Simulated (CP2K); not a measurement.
# Core excitations of aminoacetaldehyde, part 3 of 3

Where do the core excitations of aminoacetaldehyde lie (O K and C K edges), and which settings decide that?

CP2K 2026.2; core excitations of aminoacetaldehyde by linear-response TDDFT with core-valence separation.

So far. Step 7 (Another functional, O K edge): Against PBEh(45%) in aug-cc-pVDZ, the leading line moves by -7.53 eV, to 518.95 eV; the strength of O4's goes from 0.0463 to 0.0393. The next line of O4 over the strength cut lies 6.28 eV higher, against 6.14. Step 8 (Another functional, C K edge): Against PBEh(45%) in aug-cc-pVDZ, the leading lines move by -6.42 eV (C2, to 278.25) and -5.01 eV (C3, to 276.55); the strength of C2's goes from 0.0151 to 0.0074.

## 9. GW2X on another functional, O K edge

Level of this step: core excitations by linear-response TDDFT with core-valence separation, all-electron GAPW, PBE0, GW2X correction of the core level (CP2K).

Changed: functional from PBEh(45%) to PBE0 and GW2X switched on. The orbitals of the earlier run with this functional and basis are copied in, so most of the SCF is skipped.

File run.inp:

```
&GLOBAL
  PROJECT mol
  RUN_TYPE ENERGY
  PRINT_LEVEL LOW
  PREFERRED_DIAG_LIBRARY SCALAPACK
&END GLOBAL
&FORCE_EVAL
  &DFT
    BASIS_SET_FILE_NAME EMSL_BASIS_SETS
    POTENTIAL_FILE_NAME POTENTIAL
    AUTO_BASIS RI_XAS MEDIUM
    CHARGE 0
    &MGRID
      CUTOFF 300
      REL_CUTOFF 50
      NGRIDS 5
    &END MGRID
    &QS
      METHOD GAPW
    &END QS
    &POISSON
      PERIODIC NONE
      PSOLVER WAVELET
    &END POISSON
    &SCF
      SCF_GUESS RESTART
      EPS_SCF 1.0E-07
      MAX_SCF 60
    &END SCF
    &XC
      &XC_FUNCTIONAL
        &HYB_GGA_XC_PBEH
        &END HYB_GGA_XC_PBEH
      &END XC_FUNCTIONAL
      &HF
        FRACTION 0.25
        &MEMORY
          MAX_MEMORY 4800
        &END MEMORY
      &END HF
    &END XC
    &XAS_TDP
      &DONOR_STATES
        DEFINE_EXCITED BY_INDEX
        ATOM_LIST 4
        STATE_TYPES 1s
        N_SEARCH 4
        LOCALIZE
      &END DONOR_STATES
      TAMM_DANCOFF T
      N_EXCITED 30
      GRID O 150 200
      &KERNEL
        RI_REGION 3
        &XC_FUNCTIONAL
          &HYB_GGA_XC_PBEH
          &END HYB_GGA_XC_PBEH
        &END XC_FUNCTIONAL
        &EXACT_EXCHANGE
          FRACTION 0.25
        &END EXACT_EXCHANGE
      &END KERNEL
      &GW2X
      &END GW2X
    &END XAS_TDP
    &LOCALIZE
    &END LOCALIZE
  &END DFT
  &SUBSYS
    &CELL
      ABC 11 11 11
      PERIODIC NONE
    &END CELL
    &TOPOLOGY
      &CENTER_COORDINATES
      &END CENTER_COORDINATES
    &END TOPOLOGY
    &COORD
      N     1.103170   -0.337617    0.752007
      C     0.382311    0.033265   -0.454332
      C    -1.113600    0.237403   -0.304896
      O    -1.700054    0.123019    0.759056
      H     0.962171    0.381300    1.464807
      H     0.692989   -1.186716    1.146422
      H     0.800263    0.964239   -0.878831
      H     0.540956   -0.722695   -1.244476
      H    -1.668205    0.507803   -1.239757
    &END COORD
    &KIND N
      BASIS_SET aug-cc-pVDZ
      POTENTIAL ALL
    &END KIND
    &KIND C
      BASIS_SET aug-cc-pVDZ
      POTENTIAL ALL
    &END KIND
    &KIND O
      BASIS_SET aug-cc-pVDZ
      POTENTIAL ALL
    &END KIND
    &KIND H
      BASIS_SET aug-cc-pVDZ
      POTENTIAL ALL
    &END KIND
  &END SUBSYS
&END FORCE_EVAL
```

Started as:

```console
OMP_NUM_THREADS=2 cp2k.psmp -i run.inp -o run.out
```

Numbers of over 12 decimals in the logs are rounded to 6 here.

The program printed:

```text
 [... SCF ...]
 Total energy:                                              -208.970929
 [...]
  # Start of calculations for donor state of type 1s for atom   4 of kind O
    The following localized MO(s) have been associated with the donor state(s)
    based on the overlap with the components of a minimal STO basis:
                                             Spin   MO index     overlap(sum)
                                                1          1          0.99560
[...]
4                        0.000147
      Final GW2X shift for this donor MO (eV):  14.768027
    Calculations done:
    First singlet XAS excitation energy (eV):                533.713737
    Ionization potentials for XPS (GW2X):                    538.221648
  !===========================================================================!
  !     End of TDDFPT driven X-rays absorption spectroscopy calculations      !
  !===========================================================================!
 ENERGY| Total FORCE_EVAL ( QS ) energy [hartree]           -207.952450
```

Wall time 15 s (2 threads of Arm Neoverse V1, shared host); peak memory 1.2 GiB; 23 s of CPU time.

The closing ENERGY line (-207.952 Ha) differs from the SCF total energy (-208.971 Ha); it is printed after the GW2X step and isn't used here.

Against PBEh(45%) in aug-cc-pVDZ, the leading line moves by +7.23 eV, to 533.71 eV. The next line of O4 over the strength cut lies 6.29 eV higher, against 6.14.

```csv
atom,GW2X shift (eV),core ionisation energy (eV),leading line (eV),term value (eV)
O4,14.77,538.22,533.71,4.51
```

## 10. Another basis, C K edge

Changed: basis from aug-cc-pVDZ to 6-31G*.

File run.inp:

```
&GLOBAL
  PROJECT mol
  RUN_TYPE ENERGY
  PRINT_LEVEL LOW
  PREFERRED_DIAG_LIBRARY SCALAPACK
&END GLOBAL
&FORCE_EVAL
  &DFT
    BASIS_SET_FILE_NAME EMSL_BASIS_SETS
    POTENTIAL_FILE_NAME POTENTIAL
    AUTO_BASIS RI_XAS MEDIUM
    CHARGE 0
    &MGRID
      CUTOFF 300
      REL_CUTOFF 50
      NGRIDS 5
    &END MGRID
    &QS
      METHOD GAPW
    &END QS
    &POISSON
      PERIODIC NONE
      PSOLVER WAVELET
    &END POISSON
    &SCF
      SCF_GUESS ATOMIC
      EPS_SCF 1.0E-07
      MAX_SCF 60
    &END SCF
    &XC
      &XC_FUNCTIONAL
        &HYB_GGA_XC_PBEH
          _BETA 0.45
        &END HYB_GGA_XC_PBEH
      &END XC_FUNCTIONAL
      &HF
        FRACTION 0.45
        &MEMORY
          MAX_MEMORY 4800
        &END MEMORY
      &END HF
    &END XC
    &XAS_TDP
      &DONOR_STATES
        DEFINE_EXCITED BY_INDEX
        ATOM_LIST 2 3
        STATE_TYPES 1s 1s
        N_SEARCH 4
        LOCALIZE
      &END DONOR_STATES
      TAMM_DANCOFF T
      N_EXCITED 30
      GRID C 150 200
      &KERNEL
        RI_REGION 3
        &XC_FUNCTIONAL
          &HYB_GGA_XC_PBEH
            _BETA 0.45
          &END HYB_GGA_XC_PBEH
        &END XC_FUNCTIONAL
        &EXACT_EXCHANGE
          FRACTION 0.45
        &END EXACT_EXCHANGE
      &END KERNEL
    &END XAS_TDP
    &LOCALIZE
    &END LOCALIZE
  &END DFT
  &SUBSYS
    &CELL
      ABC 11 11 11
      PERIODIC NONE
    &END CELL
    &TOPOLOGY
      &CENTER_COORDINATES
      &END CENTER_COORDINATES
    &END TOPOLOGY
    &COORD
      N     1.103170   -0.337617    0.752007
      C     0.382311    0.033265   -0.454332
      C    -1.113600    0.237403   -0.304896
      O    -1.700054    0.123019    0.759056
      H     0.962171    0.381300    1.464807
      H     0.692989   -1.186716    1.146422
      H     0.800263    0.964239   -0.878831
      H     0.540956   -0.722695   -1.244476
      H    -1.668205    0.507803   -1.239757
    &END COORD
    &KIND N
      BASIS_SET 6-31G*
      POTENTIAL ALL
    &END KIND
    &KIND C
      BASIS_SET 6-31G*
      POTENTIAL ALL
    &END KIND
    &KIND O
      BASIS_SET 6-31G*
      POTENTIAL ALL
    &END KIND
    &KIND H
      BASIS_SET 6-31G*
      POTENTIAL ALL
    &END KIND
  &END SUBSYS
&END FORCE_EVAL
```

The program printed:

```text
 [... SCF ...]
 Total energy:                                              -208.939750
 [...]
  # Start of calculations for donor state of type 1s for atom   2 of kind C
    The following localized MO(s) have been associated with the donor state(s)
    based on the overlap with the components of a minimal STO basis:
                                             Spin   MO index     overlap(sum)
                                                1          4          0.99742
[...]
Mulliken population analysis retricted to the associated MO(s) yields:
                                                  Spin  MO index     charge
                                                     1         3      1.000
    Calculations done:
    First singlet XAS excitation energy (eV):                281.551081
  !===========================================================================!
  !     End of TDDFPT driven X-rays absorption spectroscopy calculations      !
  !===========================================================================!
 ENERGY| Total FORCE_EVAL ( QS ) energy [hartree]           -208.939750
```

Run time: 22 s. Hardware: 2 threads; peak memory 0.97 GiB.

Against PBEh(45%) in aug-cc-pVDZ, the leading lines move by +1.10 eV (C2, to 285.77) and -0.01 eV (C3, to 281.55); the strength of C2's goes from 0.0151 to 0.0319. The next line of C2 over the strength cut lies 0.58 eV higher, against 0.67.

```
                       atom  energy (eV)  states  strength, one atom
C2 (bonded to C, N and 2 H)       285.77       1              0.0319
                                  286.35       1              0.0515
                                  286.96       1              0.0260
                                  288.23       1              0.0053
  C3 (bonded to C, O and H)       281.55       1              0.0695
                                  287.83       1              0.0356
                                  290.33       1              0.0050
                                  291.24       1              0.0291
```

## 11. The O K edge level by level

```csv
level,exact exchange (%),O4 (eV)
PBE0,25,518.95
PBEh(45%),45,526.48
PBE0 + GW2X,25,533.71
PBEh(45%) + GW2X,45,531.48
```

Leading lines.

## 12. The C K edge level by level

```
           level  exact exchange (%)  C2 (eV)  C3 (eV)
            PBE0                  25   278.25   276.55
       PBEh(45%)                  45   284.67   281.56
PBEh(45%) + GW2X                  45   290.95   288.49
```

Leading lines.

## 13. Summary of results

```
O 1s ionisation energy, PBEh(45%) + GW2X  : O4 538.31 eV
C 1s ionisation energy, PBEh(45%) + GW2X  : C2 293.43 and C3 295.62 eV
O K edge, leading lines, PBEh(45%) + GW2X : O4 531.48 eV
C K edge, leading lines, PBEh(45%) + GW2X : C2 290.95 eV and C3 288.49 eV
```

What this shows: With GW2X the ionisation energy of O4 follows the functional less (538.22 and 538.31 eV) than the term value does (4.51 and 6.83 eV). At the O K edge the leading line of O4 moves from 519.0 eV (PBE0) to 526.5 eV (PBEh(45%)); with GW2X it lies at 533.7 eV (PBE0) and 531.5 eV (PBEh(45%)). At the C K edge the leading line of C2 moves from 278.2 eV (PBE0) to 284.7 eV (PBEh(45%)); with GW2X it lies at 290.9 eV (PBEh(45%)). At PBEh(45%) + GW2X the leading lines run from C3 (bonded to C, O and H) to C2 (bonded to C, N and 2 H) over 2.46 eV. Lines are vertical, at one geometry, with no vibrational structure. GW2X ionisation energies and lines can be off by 1 to 2 eV either way, and a good line position may hide errors that cancel. These values hold no scalar relativity, about 0.4 eV for O 1s. Rydberg lines, and the discretised continuum above threshold, depend on the basis and the box.

[Banner, clock and machine lines of the logs are left out without a mark of their own.]

[Logs are printed without paths, hosts, clocks, repeated set-up lines and the standing remarks that a program may print on its own settings, such as how far it seeks lower states.]

[Hosts, paths, dates, database ids (printed as entryN), source tags and the programs' standing remarks are cut or masked in the printed files.]
